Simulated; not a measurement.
# Simulated STM of Rh(110)-(2x1)-O added row, part 2 of 3

Aim: Tersoff-Hamann images and vacuum spectra of Rh(110)-(2x1)-O added row.

Plane-wave DFT, LDA, built-in PAW (the session's first sound run).

So far. Step 2 (Relaxation): The work function of the upper face is 5.27 eV.

## (3) Band densities for the images

This step: plane-wave DFT, LDA, built-in PAW; Tersoff-Hamann images.

In the Tersoff-Hamann model the current follows the density of the states between the Fermi level and the bias, at the tip's place. That density is a faint tail, so the mesh is dense, empty bands are added and converged tightly, and narrow windows give the spectrum.

File input.yaml:

```yaml
crystal:
  lattice:
    - [3.8, 0.0, 0.0]
    - [0.0, 5.374011537, 0.0]
    - [0.0, 0.0, 22.474011537]
  atoms:
    - { symbol: Rh, position: [0.0, 0.0, 0.3782146319] }
    - { symbol: Rh, position: [0.0, 0.5, 0.3782146319] }
    - { symbol: Rh, position: [0.5, 0.25, 0.43799492] }
    - { symbol: Rh, position: [0.5, 0.75, 0.43799492] }
    - { symbol: Rh, position: [0.0, 0.0, 0.4904125766] }
    - { symbol: Rh, position: [0.0, 0.5, 0.4950796818] }
    - { symbol: Rh, position: [0.5, 0.2535255155, 0.5523961448] }
    - { symbol: Rh, position: [0.5, 0.7464744845, 0.5523961448] }
    - { symbol: Rh, position: [0.0, 0.0, 0.6063448467] }
    - { symbol: O, position: [0.5, 0.0, 0.6249046597] }
kpoints:
  mp_grid: { grid: [16, 12, 1] }
hamiltonian:
  xc: lda
scf:
  occupations: { method: fermi_dirac, width: 0.05 }
  convergence: { dr2_threshold: 1.0e-09 }
  n_extra_bands: 22
efield:
  axis: 3
  dipole_correction: true
  ramp_position: 0.97
  ramp_width: 0.06
output:
  band_densities:
    - { e_range: [-0.3, 0] }
    - { e_range: [-1.0, 0] }
    - { e_range: [-2.0, 0] }
    - { e_range: [0, 0.3] }
    - { e_range: [0, 1.0] }
    - { e_range: [0, 2.0] }
    - { e_range: [-2.0, -1.8] }
    - { e_range: [-1.8, -1.6] }
    - { e_range: [-1.6, -1.4] }
    - { e_range: [-1.4, -1.2] }
    - { e_range: [-1.2, -1.0] }
    - { e_range: [-1.0, -0.8] }
    - { e_range: [-0.8, -0.6] }
    - { e_range: [-0.6, -0.4] }
    - { e_range: [-0.4, -0.2] }
    - { e_range: [-0.2, 0.0] }
    - { e_range: [0.0, 0.2] }
    - { e_range: [0.2, 0.4] }
    - { e_range: [0.4, 0.6] }
    - { e_range: [0.6, 0.8] }
    - { e_range: [0.8, 1.0] }
    - { e_range: [1.0, 1.2] }
    - { e_range: [1.2, 1.4] }
    - { e_range: [1.4, 1.6] }
    - { e_range: [1.6, 1.8] }
    - { e_range: [1.8, 2.0] }
  band_residual_tolerance: 0.0001
  dos: { projected: true, e_range: [-5, 4] }
  write_potential: true
  write_density: true
  volumetric_format: npy
```

Launch:

```console
$ dft run input.yaml --threads 4 --pin off --max-ram 6144MiB --backend cpu --events-out ev --progress --plain --runs-dir out
```

Numbers of over 12 decimals in the logs are rounded to 6 here.

The program printed:

```text
[...]
Crystal: 10 atoms, lattice volume = 458.947 Å³
Basis set: ecut = 420 eV, 8919 PW (Γ)
Bands: 102, of which v1, the nominal top of the filled ones, is band 80 counted from 1 (79 counted from 0)
Symmetry: 4 space group operations
[...]
k-points: 63 of 192
[...]
SCF iter   1: F=—  HF=-57054.333213 eV  |F-HF|=—  |Δ(HF+E_count)|=         —  Δρ=1.35e-2  dr2=2.20e0  ethr=1.77e-3  p=-0.051 e·Å  D=-2.02e-2 V/Å  ΔV_dip=0.45 eV  dr2_dipole=5.32e-1  V_vac-E_F(+/−)=5.00/4.55 eV  ⟨swp⟩=8.0  Hψ=28812  notcnv=0  defer=253
[...]
SCF iter  13: F=-57054.211949 eV  HF=-57054.211949 eV  |F-HF|=5.17e-10  |Δ(HF+E_count)|=   2.55e-9  Δρ=1.43e-7  dr2=2.33e-10  ethr=1.00e-12  p=-0.037 e·Å  D=-1.47e-2 V/Å  ΔV_dip=0.33 eV  dr2_dipole=3.41e-11  V_vac-E_F(+/−)=5.27/4.94 eV  ⟨swp⟩=5.0  Hψ=13180  notcnv=0
SCF 1 converged in 13 iterations: F = -57054.211949 eV  dr2 = 2.33e-10
[...]
SCF converged after 13 iterations
Free energy (F): -57054.211949 eV
[...]
Internal energy: -57054.074875 eV  (E = F + TS)
E sigma→0 (E₀):  -57054.143412 eV
Entropy (-TS):   -0.137074 eV (-13.707 meV/atom)
Fermi energy:    2.437267 eV
Dipole field:    D = -0.014675 V/Å  (p = -0.037220 e·Å, saw-weighted, corrected)
Work function:   Φ+ = 5.2700 eV   Φ− = 4.9402 eV
[...]
--- Band table (eV; the first three rows and the last of 63) ---
  k-point 0: bands = [... 76 lower, 2.5023, 2.5638, 2.5723, 2.6754, 2.7302, 2.7963, 3.0349, 3.1942, ... 18 higher]
  k-point 1: bands = [... 76 lower, 2.3958, 2.5412, 2.5887, 2.7015, 2.7338, 2.7723, 2.9588, 3.1642, ... 18 higher]
  k-point 2: bands = [... 76 lower, 2.2067, 2.4367, 2.5627, 2.6163, 2.7536, 2.7906, 2.8587, 3.0665, ... 18 higher]
  k-point 62: bands = [... 76 lower, 1.8614, 1.8740, 1.9299, 2.2122, 2.2794, 2.3830, 2.6607, 2.7396, ... 18 higher]
--- Band densities, each state counted as filled ---
  window                                       electrons  max residual (eV)  cut levels
  e_range: [-0.3, 0]                            4.781250             5.3e-6           0
  e_range: [-1, 0]                             15.541667             5.3e-6           0
  e_range: [-2, 0]                             29.802083             5.3e-6           0
  e_range: [0, 0.3]                             4.947917             4.1e-5           0
  e_range: [0, 1]                              14.406250             4.9e-5           0
  e_range: [0, 2]                              17.468750             4.9e-5           0
  e_range: [-2, -1.8]                           2.895833             1.8e-6           0
  e_range: [-1.8, -1.6]                         2.947917             2.0e-6           0
  e_range: [-1.6, -1.4]                         3.187500             2.0e-6           0
  e_range: [-1.4, -1.2]                         2.635417             1.8e-6           0
  e_range: [-1.2, -1]                           2.593750             1.9e-6           0
  e_range: [-1, -0.8]                           3.260417             2.1e-6           0
  e_range: [-0.8, -0.6]                         3.333333             2.7e-6           0
  e_range: [-0.6, -0.4]                         2.833333             2.3e-6           0
  e_range: [-0.4, -0.2]                         2.958333             2.5e-6           0
  e_range: [-0.2, 0]                            3.156250             5.3e-6           0
  e_range: [0, 0.2]                             3.364583             4.1e-5           0
  e_range: [0.2, 0.4]                           3.125000             3.9e-5           0
  e_range: [0.4, 0.6]                           4.093750             4.9e-5           0
  e_range: [0.6, 0.8]                           2.656250             4.3e-5           0
  e_range: [0.8, 1]                             1.166667             4.8e-5           0
  e_range: [1, 1.2]                             0.947917             3.9e-5           0
  e_range: [1.2, 1.4]                           0.541667             4.8e-5           0
  e_range: [1.4, 1.6]                           0.645833             4.9e-5           0
  e_range: [1.6, 1.8]                           0.447917             4.5e-5           0
  e_range: [1.8, 2]                             0.479167             4.9e-5           0
```

It took 37 s on 4 threads of AMD EPYC 9R45, shared host; peak memory 3.3 GiB; 2.4 min of CPU time.

This step gave:

```yaml
energy_at_zero_smearing: -57054.1434 eV
work_function_upper_face: 5.270 eV
work_function_lower_face: 4.940 eV
dipole_along_the_normal: -0.03722 e·Å
decay_constant_at_minus_0p3_v: 1.356 Å⁻¹
decay_constant_at_minus_1_v: 1.375 Å⁻¹
decay_constant_at_minus_2_v: 1.391 Å⁻¹
decay_constant_at_plus_0p3_v: 1.359 Å⁻¹
decay_constant_at_plus_1_v: 1.277 Å⁻¹
decay_constant_at_plus_2_v: 1.083 Å⁻¹
step_between_the_vacuum_levels: 0.3298 eV
```

Tip height over the top atom over a1 and a2. Constant current at the density 6.742e-06 e/Å^3, sample bias +1 V.

Ten even steps from '0' (2.78 Å) to '9' (3.85 Å):
```
999999887766655666778899999
999998887766555566778889999
998888777665555556677788889
888877766554444445566777888
777776655444333344455667777
666655544332222223344555666
555544433221111112233444555
444433322110000001122333444
443333221100000000112233334
444433322110000001122333444
555544433221111112233444555
666655544332222223344555666
777776655444333344455667777
888877766554444445566777888
998888777665555556677788889
999998887766555566778889999
999999887766655666778899999
999999888766655666788899999
```
Columns: a1 from 0 to 0.963; rows upwards: a2 from 0 to 0.944.

Tip height over the top atom over a1 and a2. Constant current at the density 1.044e-06 e/Å^3, sample bias -0.3 V.

Ten even steps from '0' (3.00 Å) to '9' (3.70 Å):
```
999999999999999999999999999
999999999999999999999999999
888888888888888888888888888
777777777777777777777777777
666666655555555555555666666
555544444433333333444444555
333333322222111122222333333
222222111100000000111122222
222211110000000000001111222
222222111100000000111122222
333333322222111122222333333
555544444433333333444444555
666666655555555555555666666
777777777777777777777777777
888888888888888888888888888
999999999999999999999999999
999999999999999999999999999
999999999999999999999999999
```
Columns: a1 from 0 to 0.963; rows upwards: a2 from 0 to 0.944.

Tip height over the top atom over a1 and a2. Constant current at the density 7.197e-06 e/Å^3, sample bias -1 V.

Values in Å, 12 rows by 16 columns, each cell a mean:
```
3.75 3.74 3.72 3.69 3.65 3.62 3.58 3.56 3.56 3.57 3.60 3.63 3.67 3.70 3.73 3.74
3.70 3.69 3.67 3.64 3.60 3.56 3.53 3.50 3.50 3.51 3.54 3.58 3.62 3.65 3.68 3.69
3.59 3.58 3.56 3.53 3.49 3.45 3.41 3.38 3.37 3.39 3.42 3.46 3.50 3.54 3.57 3.58
3.47 3.46 3.44 3.40 3.36 3.32 3.27 3.24 3.24 3.25 3.29 3.33 3.38 3.42 3.44 3.46
3.29 3.28 3.26 3.22 3.18 3.14 3.09 3.07 3.06 3.08 3.11 3.16 3.20 3.24 3.27 3.29
3.20 3.19 3.17 3.14 3.09 3.05 3.01 2.98 2.98 2.99 3.03 3.07 3.11 3.15 3.18 3.20
3.26 3.25 3.23 3.19 3.15 3.11 3.06 3.04 3.03 3.05 3.08 3.12 3.17 3.21 3.24 3.25
3.40 3.39 3.36 3.33 3.29 3.24 3.20 3.17 3.16 3.18 3.22 3.26 3.30 3.35 3.37 3.39
3.56 3.55 3.53 3.50 3.46 3.42 3.37 3.35 3.34 3.36 3.39 3.43 3.47 3.51 3.54 3.56
3.66 3.65 3.63 3.60 3.56 3.52 3.48 3.46 3.46 3.47 3.50 3.54 3.58 3.61 3.64 3.66
3.74 3.73 3.71 3.68 3.64 3.61 3.57 3.55 3.55 3.56 3.59 3.62 3.66 3.69 3.72 3.73
3.76 3.75 3.73 3.70 3.67 3.63 3.60 3.58 3.57 3.59 3.61 3.65 3.68 3.72 3.74 3.76
```
Columns: a1 from 0 to 0.963; rows upwards: a2 from 0 to 0.944.

Tip height over the top atom over a1 and a2. Constant current at the density 9.969e-06 e/Å^3, sample bias -2 V.

Ten even steps from '0' (3.06 Å) to '9' (3.75 Å):
```
999999888777777777788899999
999998887776666667778889999
888888777666555566677788888
877777666555544555566677777
666666555444333344455566666
555554443332222223334445555
444333322211111111222333344
332222211100000000111222223
222221111000000000011112222
332222211100000000111222223
444333322211111111222333344
555554443332222223334445555
666666555444333344455566666
877777666555544555566677777
888888777666555566677788888
999998887776666667778889999
999999888777777777788899999
999999888777777777788899999
```
Columns: a1 from 0 to 0.963; rows upwards: a2 from 0 to 0.944.

Density over a1 and a2. Constant height 3.5 Å over the top atom, sample bias -2 V.

Values in units of 1e-5 e/Å³, 12 rows by 16 columns, each cell a mean:
```
2.0 2.0 1.9 1.7 1.5 1.3 1.2 1.1 1.1 1.1 1.2 1.4 1.6 1.8 1.9 2.0
1.8 1.7 1.6 1.5 1.3 1.2 1.0 1.0 1.0 1.0 1.1 1.2 1.4 1.5 1.6 1.7
1.3 1.3 1.2 1.1 1.0 0.9 0.8 0.7 0.7 0.7 0.8 0.9 1.0 1.1 1.2 1.3
0.9 0.9 0.9 0.8 0.7 0.6 0.6 0.6 0.5 0.6 0.6 0.7 0.8 0.8 0.9 0.9
0.6 0.6 0.6 0.5 0.5 0.5 0.4 0.4 0.4 0.4 0.4 0.5 0.5 0.6 0.6 0.6
0.5 0.5 0.5 0.5 0.4 0.4 0.4 0.4 0.3 0.4 0.4 0.4 0.4 0.5 0.5 0.5
0.6 0.6 0.6 0.5 0.5 0.4 0.4 0.4 0.4 0.4 0.4 0.4 0.5 0.5 0.6 0.6
0.8 0.8 0.7 0.7 0.6 0.6 0.5 0.5 0.5 0.5 0.5 0.6 0.6 0.7 0.8 0.8
1.2 1.2 1.1 1.0 0.9 0.8 0.7 0.7 0.7 0.7 0.8 0.8 0.9 1.1 1.1 1.2
1.6 1.5 1.4 1.3 1.2 1.0 0.9 0.9 0.9 0.9 1.0 1.1 1.2 1.4 1.5 1.6
2.0 1.9 1.8 1.6 1.5 1.3 1.2 1.1 1.1 1.1 1.2 1.4 1.5 1.7 1.9 1.9
2.1 2.1 1.9 1.8 1.6 1.4 1.3 1.2 1.2 1.2 1.3 1.5 1.6 1.8 2.0 2.1
```
Columns: a1 from 0 to 0.963; rows upwards: a2 from 0 to 0.944.

The local density of states 4 A over the top atom by energy, zero at the Fermi level; values in e/(Å³ eV):

```csv
energy (eV),mean over the cell,over O (atom 10),over Rh (atom 9)
-1.90,4.4e-7,2.0e-7,9.2e-7
-1.70,2.8e-7,2.6e-7,4.7e-7
-1.50,8.6e-7,8.8e-7,1.7e-6
-1.30,7.7e-7,7.7e-7,1.3e-6
-1.10,9.4e-7,1.2e-6,1.8e-6
-0.90,2.4e-6,3.0e-6,4.8e-6
-0.70,2.9e-6,3.1e-6,6.6e-6
-0.50,1.7e-6,2.1e-6,3.1e-6
-0.30,1.3e-6,1.8e-6,2.1e-6
-0.10,7.7e-7,1.1e-6,1.3e-6
0.10,1.1e-6,1.5e-6,2.1e-6
0.30,1.6e-6,1.3e-6,4.4e-6
0.50,2.3e-6,2.3e-6,5.8e-6
0.70,1.4e-6,8.7e-7,3.6e-6
0.90,2.9e-6,2.0e-6,6.1e-6
1.10,2.4e-6,2.0e-6,5.0e-6
1.30,1.6e-6,6.0e-7,4.4e-6
1.50,1.7e-6,6.6e-7,3.3e-6
1.70,2.4e-6,1.8e-6,3.5e-6
1.90,1.7e-5,1.7e-5,2.1e-5
```

States from 0 to 2 eV. The planar mean of the window's density by height over the top atom:

```
height over the top atom (Å)  planar mean of the window's density (e/Å³)
                        1.50                                     0.00226
                        1.75                                     0.00122
                        2.00                                      6.7e-4
                        2.25                                      3.7e-4
                        2.50                                      2.0e-4
                        2.75                                      1.1e-4
                        3.00                                      6.4e-5
                        3.25                                      3.6e-5
                        3.50                                      2.1e-5
                        3.75                                      1.2e-5
                        4.00                                      6.9e-6
                        4.25                                      4.1e-6
                        4.50                                      2.4e-6
                        4.75                                      1.4e-6
                        5.00                                      8.5e-7
                        5.25                                      5.1e-7
                        5.50                                      3.1e-7
                        5.75                                      1.9e-7
                        6.00                                      1.2e-7
                        6.25                                      7.3e-8
                        6.50                                      4.7e-8
                        6.75                                      3.2e-8
```

Projected DOS per atom over height of the atomic layer and energy from the Fermi level. Layers: Rh2 Rh2 Rh2 Rh2 RhO from below.

Ten even steps from '0' (0.15 states/eV) to '9' (2.47 states/eV), each cell a mean:
```
00000
00000
00000
00000
00000
00000
00000
22232
78763
96662
85472
94465
74455
94554
72443
75462
99782
65662
45342
37341
25641
25741
```
Columns: height of the atomic layer (Å) from 8.5 to 13.8 (not evenly spaced); rows upwards: energy from the Fermi level (eV) from -4.97 to 3.92.

Band density in the cb plane at fractional x = 0.500, with atoms of Rh and O within 0.2 Å of it.

Ten steps, logarithmic in the rise over the least value, from '0' (0.00 Å⁻³) to '9' (0.40 Å⁻³), each cell a mean:
```
00011121123332112344246663100000000000000000
00001111246776325677523321000000000000000000
00000112357898437998632100000000000000000000
00000112589987326899853100000000000000000000
00000012478875224888853100000000000000000000
00000011245553113665532000000000000000000000
00000000012221001222221000000000000000000000
00000001133432112443321000000000000000000000
00000012367764224777652100000000000000000000
00000012589876325899863100000000000000000000
00000112478998437999742100000000000000000000
00001112347887326888522111000000000000000000
00001111235554213456334542100000000000000000
00011221112221001222157774100000000000000000
```
Columns run along c (16.0 Å, from fractional 0.26 to 0.97 of the cell), rows up along b (5.4 Å). Atoms in or near the plane, at fractional coordinates: Rh at (0.44, 0.25), Rh at (0.44, 0.75), Rh at (0.55, 0.25), Rh at (0.55, 0.75), O at (0.62, 0.00).

Band density in the cb plane at fractional x = 0.500, with atoms of Rh and O within 0.2 Å of it.

Values in units of 1e-1 Å⁻³, 8 rows by 16 columns, each cell a mean:
```
0.0 0.1 0.2 0.6 1.3 0.2 1.4 1.0 1.5 0.2 0.0 0.0 0.0 0.0 0.0 0.0
0.0 0.1 0.2 2.6 5.8 0.6 7.3 3.3 0.1 0.0 0.0 0.0 0.0 0.0 0.0 0.0
0.0 0.1 0.2 2.9 3.8 0.4 5.7 3.4 0.2 0.0 0.0 0.0 0.0 0.0 0.0 0.0
0.0 0.1 0.1 0.3 0.5 0.1 0.7 0.5 0.1 0.0 0.0 0.0 0.0 0.0 0.0 0.0
0.0 0.1 0.1 0.8 1.1 0.2 1.7 0.9 0.1 0.0 0.0 0.0 0.0 0.0 0.0 0.0
0.0 0.0 0.2 3.5 5.0 0.5 7.0 3.9 0.2 0.0 0.0 0.0 0.0 0.0 0.0 0.0
0.0 0.1 0.2 1.9 4.6 0.5 5.7 2.9 0.2 0.1 0.0 0.0 0.0 0.0 0.0 0.0
0.0 0.1 0.2 0.3 0.6 0.1 0.7 0.7 2.5 0.3 0.0 0.0 0.0 0.0 0.0 0.0
```
Columns run along c (16.0 Å, from fractional 0.26 to 0.97 of the cell), rows up along b (5.4 Å). Atoms in or near the plane, at fractional coordinates: Rh at (0.44, 0.25), Rh at (0.44, 0.75), Rh at (0.55, 0.25), Rh at (0.55, 0.75), O at (0.62, 0.00).

Band density in the cb plane at fractional x = 0.500, with atoms of Rh and O within 0.2 Å of it.

Ten steps, logarithmic in the rise over the least value, from '0' (0.0 Å⁻³) to '9' (1.8 Å⁻³), each cell a mean:
```
00001122223443112444346653100000000000000000
00001122357775225777533331000000000000000000
00001122468987336999742110000000000000000000
00001123478987436899752100000000000000000000
00001112468886336888752100000000000000000000
00001112245654224666542100000000000000000000
00001111123332112334432100000000000000000000
00001112234443113444432100000000000000000000
00001112357775325777642100000000000000000000
00001122478986336899752100000000000000000000
00001122468997436999742100000000000000000000
00001122468886336888632221000000000000000000
00001122235654224556435542100000000000000000
00001122222332112333247763100000000000000000
```
Columns run along c (16.0 Å, from fractional 0.26 to 0.97 of the cell), rows up along b (5.4 Å). Atoms in or near the plane, at fractional coordinates: Rh at (0.44, 0.25), Rh at (0.44, 0.75), Rh at (0.55, 0.25), Rh at (0.55, 0.75), O at (0.62, 0.00).

By hand: a state at energy E under a flat barrier decays with κ = 0.512 √(barrier in eV) Å⁻¹. For the window at +0.3 V the mean barrier is 5.27 − (+0.15) = 5.12 eV, so κ = 1.16 Å⁻¹ for states at the zone centre; the fit gives 1.36 Å⁻¹. It is larger, as for states with momentum along the surface, which decay faster.

Over the biases and setpoints the corrugation runs from 0.60 to 1.1 Å.

## (4) The same run with other settings

A run with a changed input: it repeats the earlier run that gave the images with kpoints.mp_grid.grid from [16, 12, 1] to [4, 3, 1]; its output block differs too.

input.yaml, the sections that differ from step 3:

```yaml
kpoints:
  mp_grid: { grid: [4, 3, 1] }
output:
  band_densities: [{ e_range: [-1.0, 0] }, { e_range: [0, 1.0] }]
  write_potential: true
  write_density: true
  volumetric_format: npy
# crystal, hamiltonian, scf, efield: as in step 3
```

The program printed:

```text
[...]
Crystal: 10 atoms, lattice volume = 458.947 Å³
Basis set: ecut = 420 eV, 8919 PW (Γ)
Bands: 102, of which v1, the nominal top of the filled ones, is band 80 counted from 1 (79 counted from 0)
Symmetry: 4 space group operations
[...]
k-points: 6 of 12
[...]
SCF iter   1: F=—  HF=-57054.296022 eV  |F-HF|=—  |Δ(HF+E_count)|=         —  Δρ=1.43e-2  dr2=2.16e0  ethr=1.77e-3  p=-0.051 e·Å  D=-2.02e-2 V/Å  ΔV_dip=0.45 eV  dr2_dipole=4.86e-1  V_vac-E_F(+/−)=5.05/4.59 eV  ⟨swp⟩=8.3  Hψ=2806  notcnv=0  defer=18
[...]
SCF iter  13: F=-57054.162213 eV  HF=-57054.162213 eV  |F-HF|=2.44e-9  |Δ(HF+E_count)|=   1.58e-8  Δρ=2.54e-7  dr2=5.01e-10  ethr=1.00e-12  p=-0.038 e·Å  D=-1.52e-2 V/Å  ΔV_dip=0.34 eV  dr2_dipole=1.73e-11  V_vac-E_F(+/−)=5.29/4.95 eV  ⟨swp⟩=16.0  Hψ=2198  notcnv=0
SCF 1 converged in 13 iterations: F = -57054.162213 eV  dr2 = 5.01e-10
[...]
SCF converged after 13 iterations
Free energy (F): -57054.162213 eV
[...]
Internal energy: -57054.003066 eV  (E = F + TS)
E sigma→0 (E₀):  -57054.082640 eV
Entropy (-TS):   -0.159147 eV (-15.915 meV/atom)
Fermi energy:    2.411929 eV
Dipole field:    D = -0.015158 V/Å  (p = -0.038445 e·Å, saw-weighted, corrected)
Work function:   Φ+ = 5.2881 eV   Φ− = 4.9474 eV
[...]
--- Band table (eV; the first three rows and the last of 6) ---
  k-point 0: bands = [... 76 lower, 2.5037, 2.5938, 2.5988, 2.6918, 2.7442, 2.8169, 3.0776, 3.2209, ... 18 higher]
  k-point 1: bands = [... 76 lower, 2.1128, 2.1369, 2.3020, 2.3431, 2.4696, 2.5918, 2.7435, 2.9606, ... 18 higher]
  k-point 2: bands = [... 76 lower, 2.1405, 2.1550, 2.4162, 2.4309, 2.7242, 2.9095, 2.9755, 3.1389, ... 18 higher]
  k-point 5: bands = [... 76 lower, 1.7987, 1.9898, 2.2202, 2.2706, 2.3569, 2.3882, 2.6340, 2.7627, ... 18 higher]
--- Band densities, each state counted as filled ---
  window                                       electrons  max residual (eV)  cut levels
  e_range: [-1, 0]                             16.666667             3.6e-6           0
  e_range: [0, 1]                              14.500000             2.0e-4           0
```

It took 3.3 s on 4 threads; peak memory 1.2 GiB; 12 s of CPU time.

```
                                    quantity  this run  earlier run  difference
              work function, upper face (eV)     5.288        5.270       0.018
              work function, lower face (eV)     4.947        4.940      0.0072
               dipole along the normal (e·Å)  -0.03844     -0.03722     -0.0012
                decay constant at -1 V (Å⁻¹)     1.375        1.375     -1.9e-4
corrugation at -1 V, setpoint from 3.5 Å (Å)    0.7533       0.8001      -0.047
                decay constant at +1 V (Å⁻¹)     1.262        1.277      -0.015
corrugation at +1 V, setpoint from 3.5 Å (Å)     1.100        1.071       0.029
```

What moves beyond 0.01 in its unit (for the dipole 0.5 % and 5e-5 e·Å, for corrugations under 0.1 Å a tenth of their size): dipole along the normal (-0.00122 e·Å), corrugation at -1 V, setpoint from 3.5 Å (-0.0468 Å), corrugation at +1 V, setpoint from 3.5 Å (+0.0291 Å), work function, upper face (+0.0181 eV) and decay constant at +1 V (-0.0153 Å⁻¹).

The change shows in the results, which are not taken further.

[end of part 2 of 3]

[Logs are printed without paths, hosts, clocks, repeated set-up lines and the standing remarks that a program may print on its own settings, such as how far it seeks lower states.]

[Hosts, paths, dates, database ids (printed as entryN), source tags and the programs' standing remarks are cut or masked in the printed files.]
